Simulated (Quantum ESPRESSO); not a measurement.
# CH on Zr(0001), hcp start, 2x2 cell: work function, bands and core levels, part 2 of 3

Aim: how the adsorbate changes the work function, the valence spectrum and the core levels in CH on Zr(0001), hcp start, 2x2 cell.

Quantum ESPRESSO 7.5; DFT, PBE, plane waves, ultrasoft GBRV pseudopotentials, scalar-relativistic.

So far, work function, upper face (eV): step 5 (planar potential and vacuum level) 3.79.

## (6) Projected DOS and spectra

Input file projwfc.in:

```
&projwfc
  prefix = 'pes'
  outdir = './tmp'
  filpdos = 'pes'
  ngauss = 0
  degauss = 0.01102
  DeltaE = 0.05
  Emin = -26.29
  Emax = 15.71
/
```

On the command line:

```bash
$ OMP_NUM_THREADS=1 mpirun -n 4 projwfc.x -in projwfc.in > projwfc.out
```

The job ended after 14 s (4 MPI ranks of Arm Neoverse V2, shared host; 55 s of CPU time).

Numbers from this step:

```yaml
share_of_occupied_states_in_no_projected_shell: 0.0011 of the occupied states in the window
dos_at_the_fermi_level: 25.21 states/eV/cell
```

The DOS has structure finer than the step of the table below, so its rows give means over 1 eV, whole bins alone (the curve runs from -29.3 to 1.32 eV). Peaks (eV: height): total -26.6: 110, 0.2: 32.5; Zr 4d -1.9: 17.1, -0.9: 25.1, 0.2: 26.4, 0.8: 25.9; Zr 5p -2.7: 3.47, -0.8: 3.82, 0.2: 5.16, 0.7: 5.15; Zr 5s -4.9: 1.10, -4.5: 1.07, -4.0: 1.97, -2.7: 2.94; C 2p -4.9: 2.17, -2.5: 1.6, -1.2: 0.735.

DOS against E, zero at the Fermi level; means over each step; 7 of 8 lines; values in states/eV/cell:

```
E (eV)   total    Zr 4d    Zr 5p    Zr 5s     C 2p    C 2s     H 1s
   -28   0.462  0.00277  0.00925  0.00141   1.1e-4  7.7e-5   3.9e-6
   -27    78.6    0.605     1.27    0.328   0.0761  0.0328  0.00282
   -26    16.9   0.0755    0.473   0.0300  0.00825  8.4e-4   1.4e-4
   -25       0        0        0        0        0       0        0
   -24       0        0        0        0        0       0        0
   -23       0        0        0        0        0       0        0
   -22       0        0        0        0        0       0        0
   -21       0        0        0        0        0       0        0
   -20       0        0        0        0        0       0        0
   -19       0        0        0        0        0       0        0
   -18       0        0        0        0        0       0        0
   -17       0        0        0        0        0       0        0
   -16       0        0        0        0        0       0        0
   -15       0        0        0        0        0       0        0
   -14       0        0        0        0        0       0        0
   -13       0        0        0        0        0       0        0
   -12       0        0        0        0        0       0        0
   -11    1.93    0.179    0.214    0.105   0.0676   0.958    0.388
   -10  0.0739  0.00685  0.00836  0.00390  0.00261  0.0368   0.0149
    -9       0        0        0        0        0       0        0
    -8       0        0        0        0        0       0        0
    -7       0        0        0        0        0       0        0
    -6  0.0207  0.00200  0.00156  0.00991  0.00531  9.0e-5  0.00174
    -5    2.70    0.381    0.348    0.728    0.905  0.0409    0.290
    -4    2.56    0.255    0.959     1.20    0.110  0.0133   0.0168
    -3    10.3     4.44     2.64     2.32    0.907  0.0128  0.00617
    -2    18.1     13.2     2.56     1.62    0.717  0.0133  0.00531
    -1    23.2     18.8     3.10    0.705    0.464  0.0242   0.0333
     0    24.5     19.6     4.07    0.503    0.153  0.0117   0.0407
```

Sums over each group's atoms; a table of it gives point samples, which can step over narrow peaks. DOS of the group against E, zero at the Fermi level; 7 of 19 lines; values in states/eV:

```
E (eV)  other layers: Zr 4d  layer 1: Zr 4d  layer 3: Zr 4d  layer 2: Zr 4d  other layers: Zr 5p  layer 1: Zr 5p  layer 3: Zr 5p
   -28                    0               0               0               0               3.0e-6               0               0
   -27                0.185           0.170           0.201           0.201                0.315           0.221           0.250
   -26               8.0e-5          1.5e-4          2.0e-4          2.6e-4               2.8e-4          8.0e-4         0.00391
   -25                    0               0               0               0                    0               0               0
   -24                    0               0               0               0                    0               0               0
   -23                    0               0               0               0                    0               0               0
   -22                    0               0               0               0                    0               0               0
   -21                    0               0               0               0                    0               0               0
   -20                    0               0               0               0                    0               0               0
   -19                    0               0               0               0                    0               0               0
   -18                    0               0               0               0                    0               0               0
   -17                    0               0               0               0                    0               0               0
   -16                    0               0               0               0                    0               0               0
   -15                    0               0               0               0                    0               0               0
   -14                    0               0               0               0                    0               0               0
   -13                    0               0               0               0                    0               0               0
   -12                    0               0               0               0                    0               0               0
   -11                    0          0.0819               0          2.5e-4               3.2e-6          0.0932          4.8e-5
   -10                    0               0               0               0                    0               0               0
    -9                    0               0               0               0                    0               0               0
    -8                    0               0               0               0                    0               0               0
    -7                    0               0               0               0                    0               0               0
    -6                    0               0               0               0                    0               0               0
    -5              0.00186           0.622         0.00253          0.0276               0.0363           0.237          0.0428
    -4               0.0588           0.150          0.0381          0.0648                0.225           0.194           0.521
    -3                0.427            1.73           0.736           0.922                0.517           0.530           0.644
    -2                 3.09            2.35            4.63            3.96                0.732           0.486           0.698
    -1                 5.65            4.90            4.68            5.01                0.568           0.847           0.911
     0                 7.19            5.39            3.96            3.93                 1.90           0.975           0.621
     1                 5.76            5.36            6.59            6.25                 1.28            1.18            1.12
```

Simulated valence spectra by photon energy, shown to 13 eV, since a deeper line would dwarf them at some energies; the 100 % can be that line's tail at the edge; this run's widths, added to any smearing of the DOS itself: Gaussian 0.6 eV, Lorentzian 0.2 eV plus 0.08 an eV of depth. The intensity by binding energy, zero at the Fermi level; values in % of the maximum within 13 eV:

```
binding energy (eV)  21.2 eV  40.8 eV  400 eV  1486.7 eV  5950 eV
               -1.0     3.28     3.66    3.63       4.30     6.79
               -0.5     10.4     10.5    10.8       11.5     14.0
                0.0     48.3     46.9    49.0       49.9     51.8
                0.5     88.6     87.3    89.2       89.6     90.1
                1.0     97.5     98.0    97.3       97.5     98.1
                1.5     77.4     78.5    77.1       78.3     83.9
                2.0     68.8     72.0    68.2       70.6     84.4
                2.5     54.0     64.1    52.4       55.3     77.9
                3.0     31.1     42.4    30.1       32.8     57.7
                3.5     13.4     20.3    13.5       16.4     38.2
                4.0     6.91     12.0    7.16       9.68     27.3
                4.5     6.89     15.3    5.74       7.49     21.2
                5.0     7.83     19.4    5.49       6.68     17.7
                5.5     4.26     10.5    3.38       4.56     12.3
                6.0     1.82     4.34    2.01       3.22     8.87
                6.5     1.06     2.58    1.57       2.81     7.91
                7.0    0.768     2.01    1.41       2.69     7.74
                7.5    0.619     1.79    1.35       2.69     7.84
                8.0    0.541     1.76    1.35       2.74     8.08
                8.5    0.518     1.88    1.43       2.87     8.46
                9.0    0.565     2.26    1.60       3.08     8.99
                9.5    0.762     3.22    2.03       3.48     9.84
               10.0     1.36     5.82    3.14       4.39     11.4
               10.5     2.38     10.2    4.99       5.85     13.9
               11.0     2.26     9.80    4.87       5.90     14.3
               11.5        -     5.49    3.12       4.78     13.0
               12.0        -     3.19    2.20       4.28     12.7
               12.5        -     2.34    1.90       4.24     13.1
```

Maxima picked by a test of local sharpness, so broad peaks and shoulders can be missing; peaks within 0.45 eV of a curve's cut are left out. Valence peaks, by row:

```
photon energy (eV)  binding energy (eV)  height (% of the maximum within 13 eV)  main shell  its share (%)
              21.2                4.853                                   8.077       Zr 4d          47.34
              21.2               0.8533                                     100       Zr 4d          97.38
              40.8                 26.8                                   157.1       Zr 4p          99.07
              40.8                 10.7                                   10.99        C 2s          55.92
              40.8                4.903                                   19.81        C 2p           61.7
              40.8               0.8533                                     100       Zr 4d          90.97
               400                 26.8                                   185.2       Zr 4p          99.33
               400                10.75                                   5.349        C 2s           58.3
               400               0.8533                                     100       Zr 4d          97.61
              1487                 26.8                                   519.8       Zr 4p           99.7
              1487                10.75                                   6.178       Zr 4p           48.9
              1487               0.8533                                     100       Zr 4d          94.46
              5950                 26.8                                    1701       Zr 4p          99.81
              5950                 10.8                                   14.56       Zr 4p          68.41
              5950                2.053                                   84.49       Zr 4d           61.1
              5950               0.8533                                     100       Zr 4d          77.53
```

The intensity has structure finer than the step of the table below, so its rows give means over 1 eV, whole bins alone (the curve runs from -29.3 to 1.42 eV). Peaks (eV: height): C K -4.9: 75.0, -2.6: 99.5; C K, E along x -2.5: 146; C K, E along y -2.5: 146; C K, E along z -4.9: 219; Zr L-beta2 -1.0: 100.0.

Shapes are the site's partial DOS without matrix elements, which overweights lines from ligand s bands. Intensity against emission energy less the core level's binding energy, zero at the Fermi level; means over each step; values in % of the unpolarised maximum:

```
emission energy less the core level's binding energy (eV)    C K  C K, E along x  C K, E along y  C K, E along z  Zr L-beta2
                                                      -28   1.14            1.18            1.18            1.05       0.946
                                                      -27   1.94            2.12            2.12            1.58        1.20
                                                      -26   1.42            1.63            1.63            1.00        1.06
                                                      -25  0.653           0.738           0.738           0.481       0.756
                                                      -24  0.341           0.370           0.370           0.282       0.552
                                                      -23  0.218           0.224           0.224           0.205       0.452
                                                      -22  0.162           0.157           0.157           0.173       0.410
                                                      -21  0.135           0.122           0.122           0.163       0.399
                                                      -20  0.123           0.103           0.103           0.165       0.407
                                                      -19  0.121          0.0926          0.0926           0.176       0.430
                                                      -18  0.125          0.0883          0.0883           0.198       0.467
                                                      -17  0.136          0.0882          0.0882           0.232       0.517
                                                      -16  0.156          0.0916          0.0916           0.285       0.584
                                                      -15  0.189          0.0987          0.0987           0.370       0.672
                                                      -14  0.248           0.110           0.110           0.526       0.792
                                                      -13  0.377           0.126           0.126           0.881       0.968
                                                      -12  0.842           0.148           0.148            2.23        1.25
                                                      -11   3.13           0.182           0.182            9.03        1.67
                                                      -10   2.00           0.229           0.229            5.55        1.91
                                                       -9  0.944           0.302           0.302            2.23        2.19
                                                       -8   1.15           0.423           0.423            2.60        2.82
                                                       -7   2.21           0.644           0.644            5.34        3.99
                                                       -6   9.70            1.15            1.15            26.8        6.26
                                                       -5   56.1            2.84            2.84             163        10.8
                                                       -4   24.3            14.9            14.9            43.0        20.9
                                                       -3   71.2             101             101            11.4        46.6
                                                       -2   63.1            91.6            91.6            6.05        81.2
                                                       -1   40.4            56.3            56.3            8.73        97.3
                                                        0   8.06            10.3            10.3            3.42        66.0
```

Sums over each group's atoms; left-over states aren't shared out by site. Site centres, by row:

```
       group  element  shell  occupied states  centre of occupied part (eV)  centre up to the window's top (eV)
   adsorbate        H     1s           0.7767                        -7.701                              -7.182
   adsorbate        C     2s             1.14                        -10.46                              -10.33
   adsorbate        C     2p            3.319                        -3.803                              -3.447
     layer 1       Zr     5s             1.87                        -4.261                              -3.814
     layer 1       Zr     4p            23.26                        -26.89                              -26.89
     layer 1       Zr     5p            3.229                        -5.454                              -3.287
     layer 1       Zr     4d            11.35                        -1.944                             -0.8294
     layer 2       Zr     5s             1.73                         -4.38                              -4.141
     layer 2       Zr     4p             23.2                        -26.67                              -26.67
     layer 2       Zr     5p            3.497                        -5.539                              -3.853
     layer 2       Zr     4d            11.69                        -1.828                             -0.8249
     layer 3       Zr     5s            1.721                        -4.398                              -4.149
     layer 3       Zr     4p            23.21                        -26.69                              -26.69
     layer 3       Zr     5p            3.476                        -5.571                              -3.862
     layer 3       Zr     4d            11.64                        -1.839                             -0.8274
other layers       Zr     5s            2.019                        -3.534                              -3.236
other layers       Zr     4p            23.39                        -27.02                              -27.02
other layers       Zr     5p            3.154                        -4.701                              -2.586
other layers       Zr     4d            11.51                        -1.486                             -0.5574
```

The spectra weight each projected shell by its atomic cross section (Dirac–Hartree–Slater) and angular factor, for linear light with the analyser at 54.7° from the polarisation. Broadening, on top of any smearing of the DOS itself: a Gaussian of 0.6 eV and a Lorentzian of 0.2 eV plus 0.08 times the binding energy (full widths), Fermi edge at 20 K. Each atom is damped by exp[−depth/(λ cos θ)], θ = 45° from the normal, λ from the universal curve. Curves are cut 10 eV under the photon energy, above any shell that the free atom's threshold puts out of reach, or at the lower edge of the window: 11.2 eV at 21.2 eV, 29.3 eV at 40.8 eV, 29.3 eV at 400 eV, 29.3 eV at 1486.7 eV and 29.3 eV at 5950 eV. Dipole terms alone, which is rough above 3 keV; no background, satellites or final-state effects.

How the area divides among the shells (%):

```
shell  21.2 eV  40.8 eV  400 eV  1486.7 eV  5950 eV
 C 2s      0.4      1.6     0.8        0.2      0.1
 C 2p      6.0      7.0     0.2        0.0      0.0
Zr 5s      0.1      0.2     0.6        0.7      1.5
Zr 4p      0.0     63.1    70.6       86.9     94.7
Zr 4d     91.8     27.1    27.4       11.6      3.1
```

At the Fermi level the DOS is 25.21 states/eV a cell, and on the broadened curves Zr 4d holds 80 % of the total there.

(Continued in part 3 of 3.)

[Logs are printed without paths, hosts, clocks, repeated set-up lines and the standing remarks that a program may print on its own settings, such as how far it seeks lower states.]

[Hosts, paths, dates, database ids (printed as entryN), source tags and the programs' standing remarks are cut or masked in the printed files.]

[Maps of the electrostatic potential energy from the unnamed code leave out the sawtooth potential of an applied field or a dipole correction, so their vacuum need not be flat; work functions include it.]
